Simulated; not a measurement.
## Y2NOF MXene monolayer: gap against applied field, fitted and tested on a withheld row

System: Y2NOF MXene monolayer, 1 F, 2 Y, 1 N and 1 O in the cell. Cell as run: a = 3.480, b = 3.480, c = 22.728 Å, angles 90.0, 90.0, 120.0°, 5 atoms. From the study “Y2NOF MXene monolayer in a perpendicular field”.

Method: plane-wave DFT, PBEsol-D3(BJ), built-in PAW; response to a field along the normal, atoms held. The program's warnings: vacuum below Fermi and xc potential rough in thin density. Semilocal functionals give gaps that are too small, and excitons are not included. Spin-orbit coupling is left out.

The smaller of the gaps on the path and on the k-mesh, counted as 0 under 0.03 eV; in a wide-gap layer a fall can come from a state in the tilted vacuum.

The table, with one value held back:

| applied field (V/Å) | gap (eV) |
| --- | --- |
| -0.25 | 3.8935 |
| -0.03 | 3.8584 |
| 0 | 3.8523 |
| 0.03 | 3.8462 |
| 0.15 | ? |
| 0.25 | 3.7984 |

Q: Choose a law, fit it, and give the withheld gap (applied field = 0.15 V/Å).

**Law.** A field shifts band edges to first order where they sit on different layers and to second order through mixing, so the gap is fitted as a parabola in the field. In symbols, E_g = c0 + c1 F + c2 F², with gap in eV.

**Fit.** Least squares on 5 rows gives c0 = 3.85236, c1 = -0.190386 and c2 = -0.102573.

| applied field (V/Å) | computed | fit | computed − fit |
| --- | --- | --- | --- |
| -0.25 | 3.8935 | 3.89355 | -0.00005 |
| -0.03 | 3.8584 | 3.85798 | 0.00042 |
| 0 | 3.8523 | 3.85236 | -0.00006 |
| 0.03 | 3.8462 | 3.84656 | -0.00036 |
| 0.25 | 3.7984 | 3.79835 | 0.00005 |

The linear term is -0.19 eV per V/Å and the quadratic one -0.103 eV per (V/Å)².

**Prediction.** At applied field = 0.15 V/Å the law predicts 3.82149 eV. The computed value is 3.8207 eV, 0.00079 below the prediction (under 0.1 % of it). The row lies between fitted rows, so this is an interpolation. The miss is 3.2 times the rms residual of the fit, 0.00025.

Wall times in the study that this comes from, which may hold more runs than are used here (PBEsol-D3(BJ), Y2NOF, 5 atoms, k-mesh 18×18×1, cutoff 420 eV), all on 2 threads of Arm Neoverse V1, shared host:

| run | runs | wall time |
| --- | --- | --- |
| SCF, bands and DOS | 2 | 40 to 47 s each |
| SCF and bands | 4 | 26 to 30 s each |

[Hosts, paths, dates, database ids (printed as entryN), source tags and the programs' standing remarks are cut or masked in the printed files.]

[Maps of the electrostatic potential energy from the program leave out the sawtooth potential of an applied field or a dipole correction, so their vacuum need not be flat; planar profiles and work functions include it.]
